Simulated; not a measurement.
## AgSnMo in the AlB2 type: lattice stability ahead of a resistivity run

The plan: relax AgSnMo in the AlB2 type, check its phonons, and, if the lattice is stable, compute its Eliashberg function and ρ(T).

Program: an electronic-structure code. Level of theory: DFT PBE, scalar-relativistic, plane waves, PAW; PAW set soft_1. Results are calculated unless marked as measured.

This is a report of a sequence of runs, with most program output left out.

The structure was built from a prototype and need not be the compound's stable phase.

## (1) The structure

Symmetry: P-6m2, No. 187, hexagonal system. Conventional cell: a = 4.035 Å, b = 4.035 Å, c = 4.237 Å, α = 90.00°, β = 90.00°, γ = 120.00°. Nearest to Mo lie 6 Sn at 3.15 Å and 6 Ag at 3.15 Å. Nearest to Sn lie 3 Ag at 2.33 Å and 6 Mo at 3.15 Å. Ag has 3 Sn at 2.33 Å and 6 Mo at 3.15 Å nearest. Farther neighbours are not listed.

## (2) Rough relaxation

Large forces or a large pressure at the start call for a first relaxation with loose thresholds.

input.yaml

```yaml
crystal:
  lattice:
    - [4.03487, 0.0, 0.0]
    - [-2.01744, 3.4943, 0.0]
    - [0.0, 0.0, 4.23662]
  atoms:
    - { symbol: Mo, position: [0.0, 0.0, 0.0] }
    - { symbol: Sn, position: [0.33333333, 0.66666667, 0.5] }
    - { symbol: Ag, position: [0.66666667, 0.33333333, 0.5] }
kpoints:
  mp_grid: { grid: [6, 6, 6] }
hamiltonian:
  xc: pbe
  pseudopotentials: { kind: paw, paw: { folder: soft_1 } }
scf:
  occupations: { method: gaussian, width: 0.1 }
output:
  forces: true
  stress: true
  eigenvalues: true
relax:
  adjacent_minimum: "off"
  f_tol: 0.05
  max_steps: 80
  cell: { stress_tol: 0.5 }
```

The run is started by

```
$ dft run input.yaml --threads 4 --pin off --max-ram 12288MiB --backend cpu --events-out ev --progress --plain --runs-dir out
```

Run time: 13 s. Hardware: 4 threads of AMD EPYC 7B13 (Zen 3), shared host; peak memory 0.47 GiB.

Relaxation path:

```csv
step,energy less that of the first step (eV),largest force component (eV/Å),pressure (GPa),volume (Å³)
1,0.0000,0.0000,13.88,59.73
2,-1.0445,0.0000,1.79,62.21
3,-1.5274,0.0000,0.27,60.99
4,-1.9360,0.0000,-0.23,59.41
5,-2.2919,0.0000,0.21,57.61
6,-2.6337,0.0000,1.23,55.82
7,-2.9142,0.0000,3.11,54.13
8,-2.9602,0.0000,1.28,54.43
9,-2.9909,0.0000,-1.67,55.60
10,-2.9954,0.0000,0.02,54.92
11*,-3.0101,0.0000,0.52,54.92
12,-3.0109,0.0000,0.05,55.11
13*,-3.0110,0.0000,0.05,55.11
```

Relaxation steps marked * repeat the geometry before them on a plane-wave basis chosen anew for their cell, so energy and pressure can jump there.

Forces are held to the 12 operations that the run works with; a distortion that breaks them can't arise in this run.

```csv
cell as run,before,after,change
a (Å),4.035,4.684,+16.1 %
b (Å),4.035,4.684,+16.1 %
c (Å),4.237,2.901,-31.5 %
volume (Å³/atom),19.91,18.37,-7.7 %
```

Final coordinates:

```xyz
3
Lattice="4.6838 0.0000 0.0000 -2.3419 4.0563 0.0000 0.0000 0.0000 2.9005" Properties=species:S:1:pos:R:3 pbc="T T T"
Mo    0.0000    0.0000    0.0000
Sn    0.0000    2.7042    1.4503
Ag    2.3419    1.3521    1.4503
```

This step gave:

| Property | Result |
| --- | --- |
| pressure | 0.05295 GPa |
| volume per atom | 18.37 Å³/atom |
| metallic on mesh | yes |
| gap on the k-mesh | 0 eV |

The largest force is now zero by symmetry and the largest stress component 0.081 GPa.

## (3) Relaxation

The structure is brought to rest under this functional.

input.yaml, the sections that differ from step 2:

```yaml
crystal:
  lattice:
    - [4.6838380408, 3.3511e-06, 0.0]
    - [-2.3419219225, 4.056321055, 0.0]
    - [0.0, 0.0, 2.9005443088]
  atoms:
    - { symbol: Mo, position: [0.0, 0.0, 0.0] }
    - { symbol: Sn, position: [0.3333333333, 0.6666666667, 0.5] }
    - { symbol: Ag, position: [0.6666666667, 0.3333333333, 0.5] }
kpoints:
  mp_grid: { grid: [9, 9, 10] }
relax:
  adjacent_minimum: "off"
  f_tol: 0.005
  max_steps: 80
  cell: { stress_tol: 0.05 }
# hamiltonian, scf, output: as in step 2
```

It took 8.9 s on 4 threads; peak memory 0.55 GiB; 33 s of CPU time.

The steps of the relaxation:

```csv
step,energy less that of the first step (eV),largest force component (eV/Å),pressure (GPa),volume (Å³)
1,0.0000,0.0000,-0.01,55.11
2,0.0000,0.0000,0.11,55.06
3,-0.0001,0.0000,-0.04,55.12
4,-0.0001,0.0000,-0.04,55.12
```

The log counts 1 steps on a newly chosen plane-wave basis, not all of them marked here; energy and pressure can jump at such steps.

```csv
"conventional cell, symmetrised",before,after,change
a (Å),4.684,4.688,+0.1 %
b (Å),4.684,4.688,+0.1 %
c (Å),2.901,2.896,-0.2 %
volume (Å³/atom),18.37,18.37,+0.0 %
```

The relaxed structure:

```
Mo Sn Ag
1.0
     4.68821    0.00000    0.00000
    -2.34411    4.06011    0.00000
     0.00000    0.00000    2.89594
Mo Sn Ag
1 1 1
Direct
  0.00000 0.00000 0.00000
  0.33333 0.66667 0.50000
  0.66667 0.33333 0.50000
```

Numbers from this step:

- pressure: -0.04458 GPa

The largest force is now zero by symmetry and the largest stress component 0.048 GPa.

## (4) Tight relaxation

No force is left; the cell is relaxed once more with another smearing and tight thresholds.

input.yaml, the sections that differ from step 3:

```yaml
crystal:
  lattice:
    - [4.6882135716, 3.3542e-06, 0.0]
    - [-2.3441096906, 4.0601103742, 0.0]
    - [0.0, 0.0, 2.8959427925]
  atoms:
    - { symbol: Mo, position: [0.0, 0.0, 0.0] }
    - { symbol: Sn, position: [0.3333333333, 0.6666666667, 0.5] }
    - { symbol: Ag, position: [0.6666666667, 0.3333333333, 0.5] }
kpoints:
  mp_grid: { grid: [6, 6, 10] }
scf:
  occupations: { method: methfessel_paxton, width: 0.2 }
relax:
  adjacent_minimum: "off"
  f_tol: 0.001
  max_steps: 60
  cell: { stress_tol: 0.01 }
# hamiltonian, output: as in step 3
```

Run time: 7 s. Hardware: 4 threads; peak memory 0.52 GiB.

Little changed from the start: no atom moved by 0.005 Å and no cell edge by 0.1 %.

Numbers from this step:

| Quantity | Value |
| --- | --- |
| pressure | -8.56e-5 GPa |

The largest force is now zero by symmetry and the largest stress component 1.4e-4 GPa, small enough for phonons.

## (5) Phonons by linear response: q 2×2×2, k 4×4×6

Before any scattering is computed, the phonons show whether the structure is a minimum.

input.yaml

```yaml
crystal:
  lattice:
    - [4.6894181217, 3.355e-06, 0.0]
    - [-2.3447119664, 4.0611535448, 0.0]
    - [0.0, 0.0, 2.8942743683]
  atoms:
    - { symbol: Mo, position: [0.0, 0.0, 0.0] }
    - { symbol: Sn, position: [0.3333333333, 0.6666666667, 0.5] }
    - { symbol: Ag, position: [0.6666666667, 0.3333333333, 0.5] }
kpoints:
  mp_grid: { grid: [4, 4, 6] }
hamiltonian:
  xc: pbe
  pseudopotentials: { kind: paw, paw: { folder: soft_1 } }
scf:
  occupations: { method: methfessel_paxton, width: 0.2 }
output:
  eigenvalues: true
phonons:
  method: dfpt
  qmesh: [2, 2, 2]
  temperatures: { t_max: 1000, t_step: 50 }
  qpath:
    path:
      - [[0.0, 0.0, 0.0], [0.5, 0.0, 0.0], [0.33333333, 0.33333333, 0.0], [0.0, 0.0, 0.0], [0.0, 0.0, 0.5], [0.5, 0.0, 0.5], [0.33333333, 0.33333333, 0.5], [0.0, 0.0, 0.5]]
      - [[0.5, 0.0, 0.5], [0.5, 0.0, 0.0]]
      - [[0.33333333, 0.33333333, 0.5], [0.33333333, 0.33333333, 0.0]]
    npoints: 10
```

Wall time 36 s (4 threads); peak memory 0.65 GiB; 2.2 min of CPU time.

This step gave:

```
share of imaginary modes in the plain interpolation between solved wavevectors : 0.0536
highest frequency, solved or plainly interpolated                              : 198.3 cm⁻¹
```

Solved on the 2×2×2 mesh alone; all other wavevectors are interpolated. Phonon branches along the path, in cm⁻¹:

```csv
point,branch 1,branch 2,branch 3,branch 4,branch 5,branch 6,branch 7,branch 8,branch 9
Γ,0,0,0,39,108,136,136,187,187
halfway,26,31,47,87,105,113,121,184,194
M,34,45,64,86,100,102,142,168,198
halfway,37,52,64,79,100,103,147,168,196
K,40,57,65,76,99,99,157,163,194
halfway,32,34,50,95,104,111,118,183,194
Γ,0,0,0,39,108,136,136,187,187
halfway,42,53,53,106,140,140,145,182,182
A,-46,71,71,133,147,147,178,178,198
halfway,-75,62,101,105,127,135,172,181,197
L,-82,28,52,102,112,136,166,184,195
halfway,-82,37,51,90,120,136,155,190,195
H,-82,50,54,65,135,136,137,193,195
halfway,-77,59,95,106,118,135,167,184,196
A,-46,71,71,133,147,147,178,178,198
jump to L,-82,28,52,102,112,136,166,184,195
halfway,29,53,80,91,107,120,146,168,192
M,34,45,64,86,100,102,142,168,198
jump to H,-82,50,54,65,135,136,137,193,195
halfway,23,61,62,84,107,138,146,155,194
K,40,57,65,76,99,99,157,163,194
```

Lowest modes at the softest wavevector of the mesh. Modes at q = (0.500, 0.500, 0.500), with each element's share of the kinetic energy (negative means imaginary):

```csv
mode,frequency (cm⁻¹),Mo %,Sn %,Ag %
1,-81.7,91,2,7
2,28.4,96,3,0
3,51.5,0,53,47
4,102.5,100,0,0
5,112.4,1,56,43
6,135.9,0,0,100
```

Displacements in mode 1 (-81.7 cm⁻¹), the largest set to 1, in the home cell:
```
Mo1  0.00  0.00  1.00
Sn2 -0.11  0.07  0.00
Ag3  0.23 -0.13  0.00
```

Displacements in mode 3 (51.5 cm⁻¹), the largest set to 1, in the home cell:
```
Mo1  0.00  0.00  0.00
Sn2  0.58  1.00  0.00
Ag3 -0.57 -0.99  0.00
```

Among the solved wavevectors the lowest mode, translations apart, is -81.7 cm⁻¹, imaginary.

## (6) Phonons by linear response: q 3×3×2, k 6×6×8

An imaginary mode on so few k-points may come from the sampling, so the phonons are repeated with another q and k mesh.

Changes to input.yaml since step 5:

```diff
@@ -10,3 +10,3 @@
 kpoints:
-  mp_grid: { grid: [4, 4, 6] }
+  mp_grid: { grid: [6, 6, 8] }
 hamiltonian:
@@ -20,3 +20,3 @@
   method: dfpt
-  qmesh: [2, 2, 2]
+  qmesh: [3, 3, 2]
   temperatures: { t_max: 1000, t_step: 50 }
```

It took 2.6 min on 4 threads; peak memory 1.1 GiB.

Numbers from this step:

| Quantity | Value |
| --- | --- |
| share of imaginary modes in the plain interpolation between solved wavevectors | 0.0156 |
| highest frequency, solved or plainly interpolated | 200 cm⁻¹ |

Solved on the 3×3×2 mesh alone; all other wavevectors are interpolated. Phonon branches along the path, in cm⁻¹:

```csv
point,branch 1,branch 2,branch 3,branch 4,branch 5,branch 6,branch 7,branch 8,branch 9
Γ,0,0,0,36,106,139,139,188,188
halfway,30,31,49,87,103,113,116,186,196
M,29,46,64,89,92,100,141,169,200
halfway,33,49,64,81,95,98,148,169,198
K,36,48,64,80,93,97,160,164,196
halfway,32,36,52,93,102,110,113,184,196
Γ,0,0,0,36,106,139,139,188,188
halfway,54,54,75,108,145,145,145,182,182
A,71,71,86,134,153,153,176,176,198
halfway,28,61,104,136,158,163,172,181,196
L,-36,50,114,137,162,167,169,184,197
halfway,-35,55,121,136,156,164,169,189,197
H,-35,59,136,136,138,166,168,192,196
halfway,9,60,108,136,160,164,167,184,196
A,71,71,86,134,153,153,176,176,198
jump to L,-36,50,114,137,162,167,169,184,197
halfway,54,59,108,109,124,133,160,169,195
M,29,46,64,89,92,100,141,169,200
jump to H,-35,59,136,136,138,166,168,192,196
halfway,39,73,106,113,124,137,158,169,194
K,36,48,64,80,93,97,160,164,196
```

Lowest modes at the softest wavevector of the mesh. The modes at q = (0.333, 0.333, 0.500) (shares of kinetic energy by element, %) (negative means imaginary):

```csv
mode,frequency (cm⁻¹),Mo %,Sn %,Ag %
1,-34.9,70,5,25
2,59.0,23,52,25
3,135.5,6,0,94
4,135.7,0,0,100
5,138.2,0,100,0
6,165.7,94,0,6
```

Displacements in mode 1 (-34.9 cm⁻¹), the largest set to 1, in the home cell (x, y, z of the real part, then of the imaginary part):
```
Mo1  0.00  0.00  1.00  0.00  0.00  0.00
Sn2  0.00 -0.16  0.00 -0.16  0.00  0.00
Ag3  0.34  0.20  0.00 -0.20  0.34  0.00
```

Displacements in mode 4 (135.7 cm⁻¹), the largest set to 1, in the home cell (x, y, z of the real part, then of the imaginary part):
```
Mo1  0.00  0.00  0.00  0.00  0.00  0.00
Sn2  0.00  0.00  0.00  0.00  0.00  0.00
Ag3  0.50 -0.87  0.00 -0.87 -0.50  0.00
```

The modes has structure finer than the step of the table below, so its rows give means over 10 cm⁻¹, whole bins alone (the curve runs from -44.8 to 216 cm⁻¹). Peaks (cm⁻¹: height): Ag 50.3: 0.0288, 97.9: 0.0219, 111.0: 0.0304, 119.2: 0.0272, 133.9: 0.0346, 194.6: 0.0367; Mo -26.7: 0.00707, 58.5: 0.0153, 104.4: 0.0323, 127.4: 0.0209, 137.2: 0.0289, 155.2: 0.0343, 193.0: 0.0111; Sn 58.5: 0.0268, 112.6: 0.0235, 137.2: 0.0169, 152.0: 0.0166, 194.6: 0.0530.

Phonopy on the run's constants, 15x15x19 mesh, Gaussian sigma 2.0 cm⁻¹. Modes against wavenumber; means over each step; values in 1/cm⁻¹/cell:

```csv
wavenumber (cm⁻¹),Ag,Mo,Sn
-30,0.00130,0.00582,2.9e-4
-20,5.6e-4,0.00284,1.7e-4
-10,3.8e-4,0.00130,1.4e-4
0,2.1e-4,5.9e-4,9.4e-5
10,7.2e-4,0.00219,3.9e-4
20,0.00139,0.00378,0.00113
30,0.00352,0.00533,0.00629
40,0.00901,0.00893,0.0130
50,0.0253,0.0110,0.0222
60,0.0264,0.0142,0.0238
70,0.0126,0.0105,0.0100
80,0.00576,0.00668,0.00284
90,0.0124,0.0155,0.00958
100,0.0187,0.0292,0.0121
110,0.0258,0.0217,0.0204
120,0.0213,0.0172,0.0184
130,0.0252,0.0189,0.00929
140,0.0130,0.0240,0.0120
150,0.00492,0.0297,0.0135
160,0.00474,0.0303,0.0118
170,0.0193,0.0182,0.0243
180,0.0232,0.00883,0.0290
190,0.0302,0.00842,0.0402
200,0.0141,0.00397,0.0193
210,8.5e-6,1.7e-6,8.5e-6
```

No LO-TO term; unit eigenvectors of the mass-weighted matrix. Modes at Γ, with each element's share of the kinetic energy:

```csv
mode,frequency (cm⁻¹),symmetry,Mo %,Sn %,Ag %
1,0.0,unnamed,30,37,33
2,0.0,unnamed,30,37,33
3,0.0,unnamed,30,37,33
4,36.3,A2'',3,58,39
5,106.0,A2'',67,5,28
6,138.7,E',69,9,21
7,138.7,E',69,9,21
8,188.1,E',1,54,45
9,188.1,E',1,54,45
```

Displacements in mode 4 (36.3 cm⁻¹), the largest set to 1:
```
Mo1  0.00  0.00 -0.27
Sn2  0.00  0.00  1.00
Ag3  0.00  0.00 -0.86
```

Displacements in mode 8 (188.1 cm⁻¹), the largest set to 1:
```
Mo1 -0.16  0.00  0.00
Sn2  1.00  0.00  0.00
Ag3 -0.96  0.00  0.00
```

Among the solved wavevectors the lowest mode, translations apart, is -34.9 cm⁻¹, imaginary.

## (7) Phonons: Fermi–Dirac smearing of 0.3 eV

The phonons are repeated on the same meshes with a wide Fermi–Dirac smearing, to see whether the soft mode comes from sharp features of the Fermi surface.

Changes to input.yaml since step 6:

```diff
@@ -15,3 +15,3 @@
 scf:
-  occupations: { method: methfessel_paxton, width: 0.2 }
+  occupations: { method: fermi_dirac, width: 0.3 }
 output:
```

The job ended after 2.8 min (4 threads; peak memory 1.1 GiB).

Numbers from this step:

```
zero point energy                                                              : 0.06579 eV/cell
share of imaginary modes in the plain interpolation between solved wavevectors : 0
highest frequency, solved or plainly interpolated                              : 201 cm⁻¹
Debye temperature (second moment)                                              : 238 K
```

Solved on the 3×3×2 mesh alone; all other wavevectors are interpolated. The phonon branches at the labelled points (cm⁻¹):

```csv
point,branch 1,branch 2,branch 3,branch 4,branch 5,branch 6,branch 7,branch 8,branch 9
Γ,0,0,0,31,104,135,135,187,187
halfway,28,33,44,86,100,113,118,185,196
M,29,53,61,91,95,100,140,170,201
halfway,32,52,61,89,94,101,147,169,199
K,34,50,62,91,92,99,160,164,196
halfway,29,38,48,95,99,111,115,184,196
Γ,0,0,0,31,104,135,135,187,187
halfway,50,50,64,106,136,136,144,182,182
A,62,70,70,133,137,137,177,177,197
halfway,27,60,105,134,137,141,172,181,196
L,42,48,112,131,134,145,167,184,195
halfway,36,56,119,123,140,144,156,189,195
H,34,61,118,135,137,141,144,192,195
halfway,27,58,109,131,140,141,167,184,196
A,62,70,70,133,137,137,177,177,197
jump to L,42,48,112,131,134,145,167,184,195
halfway,54,69,104,109,111,128,152,169,194
M,29,53,61,91,95,100,140,170,201
jump to H,34,61,118,135,137,141,144,192,195
halfway,45,77,98,107,116,138,151,161,194
K,34,50,62,91,92,99,160,164,196
```

Lowest modes at the softest wavevector of the mesh. Modes at q = (0.333, -0.333, 0.000), with each element's share of the kinetic energy:

```csv
mode,frequency (cm⁻¹),Mo %,Sn %,Ag %
1,28.7,2,92,6
2,42.3,25,33,42
3,53.0,16,6,78
4,98.0,82,3,16
5,102.9,65,24,11
6,104.2,26,21,53
```

Displacements in mode 1 (28.7 cm⁻¹), the largest set to 1, in the home cell (x, y, z of the real part, then of the imaginary part):
```
Mo1  0.00  0.00  0.17  0.00  0.00  0.00
Sn2  0.00  0.00  1.00  0.00  0.00  0.04
Ag3  0.00  0.00  0.18  0.00  0.00 -0.21
```

Displacements in mode 6 (104.2 cm⁻¹), the largest set to 1, in the home cell (x, y, z of the real part, then of the imaginary part):
```
Mo1 -0.44  0.25  0.00 -0.60  0.35  0.00
Sn2  0.55 -0.32  0.00 -0.22  0.13  0.00
Ag3  0.99 -0.57  0.00 -0.14  0.08  0.00
```

Among the solved wavevectors the lowest mode, translations apart, is 28.7 cm⁻¹, so these are real on this k mesh. This mesh lacks the wavevector at which the coarser one was unstable.

## (8) Results

```json
{"phonon run of the rows without a label of their own": "PBE, q 3×3×2, k 6×6×8", "softest mode on the q mesh": "-34.9 cm⁻¹ at q = (0.333, 0.333, 0.5)", "highest frequency, solved or plainly interpolated": "200 cm⁻¹"}
```

What this shows: The lattice is dynamically unstable at this level: a mode at q = (0.333, 0.333, 0.5) is imaginary, 34.9i cm⁻¹, so no harmonic coupling constant or resistivity is defined for this structure. These meshes are coarse, and single modes of a metal can move by tens of cm⁻¹ with the k mesh. The coarser mesh found an imaginary mode at another wavevector, which this mesh lacks. The phonon runs are not spin-polarised. The structure was built by hand as an ordered model, and its stability against other phases was not tested.

[Logs are printed without paths, hosts, clocks, repeated set-up lines and the standing remarks that a program may print on its own settings, such as how far it seeks lower states.]

[Hosts, paths, dates, database ids (printed as entryN), source tags and the programs' standing remarks are cut or masked in the printed files.]
